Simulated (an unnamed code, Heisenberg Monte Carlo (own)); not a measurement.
# From J_ij to an ordering temperature, by hand: Au/1 ML Co on Au(111), fcc site, 2 substrate layers, relaxed

The couplings of Au/1 ML Co on Au(111), fcc site, 2 substrate layers, relaxed come from one DFT run. What ordering temperature do they give in mean field, and can the program's values be reproduced by hand?

Calculated with the unnamed code; LDA; plane-wave spin-polarised DFT, collinear, PAW, exchange couplings from one run's states; PAW set soft_1.

In doubt: couplings from runs with rigid moments are approximate, which bears on exchange couplings and what follows from them.

### 1. Set-up

The cell holds 4 atoms: 3 Au and 1 Co. Cell: a = 2.878 Å, b = 2.878 Å, c = 20.578 Å, α = 90.0°, β = 90.0°, γ = 120.0°. Relaxed from a cell built as: pseudomorphic film on a typed substrate lattice, hard-sphere layer spacings, unrelaxed, 14 A of vacuum. Vacuum lies along c.

### 2. The couplings

Input file input.yaml:

```yaml
crystal:
  lattice:
    - [2.87792491, -2.9e-07, 0.0]
    - [-1.4389622, 2.49235622, 0.0]
    - [0.0, 0.0, 20.578149]
  atoms:
    - { symbol: Au, position: [0.0, 0.0, 0.34548638] }
    - { symbol: Au, position: [0.66666667, 0.33333333, 0.45891491] }
    - { symbol: Co, position: [0.33333333, 0.66666667, 0.55521645], spin: 1.8 }
    - { symbol: Au, position: [0.0, 0.0, 0.65183324] }
magnetization:
  spin_polarized: true
kpoints:
  mp_grid: { grid: [18, 18, 1] }
  band_path:
    path:
      - [0.0, 0.0, 0.0]
      - [0.5000000007, -1.0e-10, 0.0]
      - [0.3333333338, 0.3333333328, 0.0]
      - [0.0, 0.0, 0.0]
    npoints: 11
hamiltonian:
  xc: lda
  pseudopotentials: { kind: paw, paw: { folder: soft_1 }, xc_functional: pbe }
scf:
  occupations: { method: fermi_dirac, width: 0.05 }
  lower_state_search: "off"
output:
  write_bands: true
  eigenstates:
    nscf_kmesh: { grid: [28, 28, 1] }
    top_band: c74
    exchange_couplings: { magnetic: [{ species: Co }] }
checkpoint:
  read: ground.run
```

Launch:

```
$ dft run input.yaml --threads 4 --pin off --max-ram 8192MiB --backend cpu --events-out ev --progress --plain --runs-dir out
```

Numbers of over 12 decimals in the logs are rounded to 6 here.

The log of the run:

```text
[...]
k-point 0 ↑: bands = [... 33 lower, 2.9567, 2.9567, 3.3828, 3.3828, 3.9762, 3.9762, 4.3549, 5.8412, ... 5 higher]
  k-point 1 ↑: bands = [... 33 lower, 2.8613, 2.9530, 3.3741, 3.4031, 3.8672, 3.9818, 4.5947, 6.1282, ... 5 higher]
  k-point 2 ↑: bands = [... 33 lower, 2.9397, 2.9437, 3.3458, 3.4599, 3.7840, 3.9973, 5.1225, 6.7911, ... 5 higher]
  k-point 36 ↓: bands = [... 33 lower, 4.8290, 4.8940, 5.4499, 7.9217, 8.0978, 8.9006, 9.3430, 9.9277, ... 5 higher]
[key lines of the parts left out:]
SCF converged after 3 iterations
Magnetization: 1.9071 μB (37.9535 up, 36.0465 down)
Free energy (F): -43660.090707 eV
Fermi energy:    5.247956 eV
```

Elapsed: 8.8 min, on 4 threads of Arm Neoverse V2, shared host; peak memory 3.3 GiB; 35 min of CPU time.

This run about the ferromagnetic state, at constrained moments, gave the couplings below. The convention is E = −Σ J_ij e_i·e_j over ordered pairs of unit vectors, so every pair counts twice and J > 0 favours parallel moments. The Co atoms that carry the moments see the same couplings, so one of them stands for all; s is +1 for neighbours whose moment is parallel in this state and −1 for opposed ones.

| distance (Å) | neighbours z | s | J (meV) |
| --- | --- | --- | --- |
| 2.88 | 6 | +1 | 16.8 |
| 4.98 | 6 | +1 | 3.98 |
| 5.76 | 6 | +1 | -3.52 |

Shells beyond 5.76 Å are left out: from this cut on the running sum stays, over the next shells, within 2.5 % of the sum out to 8.6 Å, so closeness to the program's value is partly built in; the exercise shows the formula.

### 3. The molecular field

Replace the neighbours of one spin by their thermal mean, ⟨e_j⟩ = s_j m ẑ. Since each pair enters the energy twice, the spin feels E = −h e_z with h = 2 J₀ m and J₀ = Σ z s J. A classical unit vector in this field has m = L(h/k_BT), and the Langevin function starts as L(x) ≈ x/3. A solution with m ≠ 0 first appears where 2 J₀/(3 k_BT) = 1.

| distance (Å) | z × s × J | term (meV) | running J₀ (meV) | 2 J₀/3k_B (K) |
| --- | --- | --- | --- | --- |
| 2.88 | 6 × (+1) × (16.8) | 101 | 101 | 780 |
| 4.98 | 6 × (+1) × (3.98) | 23.9 | 125 | 965 |
| 5.76 | 6 × (+1) × (-3.52) | -21.1 | 104 | 801 |

With k_B = 0.08617 meV/K: T = 2 × 103.6 / (3 × 0.08617) = 801 K. The program, summing all shells, gives 813 K.

### 4. Spin waves

A small precession e_i ∝ exp(iq·R_i) about the ferromagnet obeys ħω(q) = (2g/μ)[J(0) − J(q)], without damping, with g = 2, μ = 1.902 the moment in Bohr magnetons that a rotation carries, and J(q) = Σ J cos(q·R). At the point M, q = (0.500, 0.000, 0.000) in fractions of the reciprocal vectors:

| distance (Å) | z | Σ cos(q·R) | (z − Σ cos) × J (meV) |
| --- | --- | --- | --- |
| 2.88 | 6 | -2.00 | 134 |
| 4.98 | 6 | -2.00 | 31.8 |
| 5.76 | 6 | 6.00 | 0 |

The sum is 166 meV, so ħω = 4 × 166.2 / 1.902 = 350 meV. The program's branch has 348 meV there.

### 5. Energies of other orders

The energy of a collinear order is −Σ z s J a spin, with the signs s of that order. Summed by program over every pair out to 8.6 Å, against the free energies of self-consistent runs at a smearing of 0.05 eV (meV a magnetic atom, above «ferro +»; q in fractions of the reciprocal vectors of the smallest cell):

| typed order | from the couplings | self-consistent | largest moment (μB) |
| --- | --- | --- | --- |
| antiferro q=(0,1/2,0) +− | 167 | 169 | 1.64 |

### 6. Results

```
J₀ from the table                       : 104 meV
mean-field temperature by hand          : 801 K
mean-field temperature of the program   : 813 K
magnon at M, by hand and by the program : 350 and 348 meV
```

**Reading.** The table gives J₀ = 104 meV and a mean-field temperature of 801 K, 1.4 % from the program's value. Summed by distance, the neighbours at 2.88 Å support the order most, with 101 meV. The negative terms, 1 of 3, work against the order and lower J₀ by 21.1 meV together. The couplings miss the energies of the other orders by up to 2 %; leaving out the last 1 Å of pairs moves the sums by up to 1.80 meV.

What this leaves open: Isotropic couplings in fewer than three dimensions give no order above 0 K, so the mean-field number is a scale of the couplings and no transition. Couplings at another state differ pair by pair by 38 % of their summed size (both at rigid moments); this tests the other formula, not the couplings tabled. In sibling runs with other settings (the kind of rotation; 1 of 1 at rigid moments) this order has 744 K in mean field. This exercise is set only for crystals whose listed pairs give the program's mean-field value within 4 %, so that agreement is no test of the method. Temperatures are for classical spins of fixed length. The program's own search for lower states was off in the run that this rests on.

[Logs and program files are shortened in this print: banners, set-up blocks, solver, clock and traceback lines can be left out without a mark of their own.]

[Logs are printed without paths, hosts, clocks, repeated set-up lines and the standing remarks that a program may print on its own settings, such as how far it seeks lower states.]

[Hosts, paths, dates, database ids (printed as entryN), source tags and the programs' standing remarks are cut or masked in the printed files.]

[Where a cell is said to come from a database of computed structures, the database is the Materials Project.]
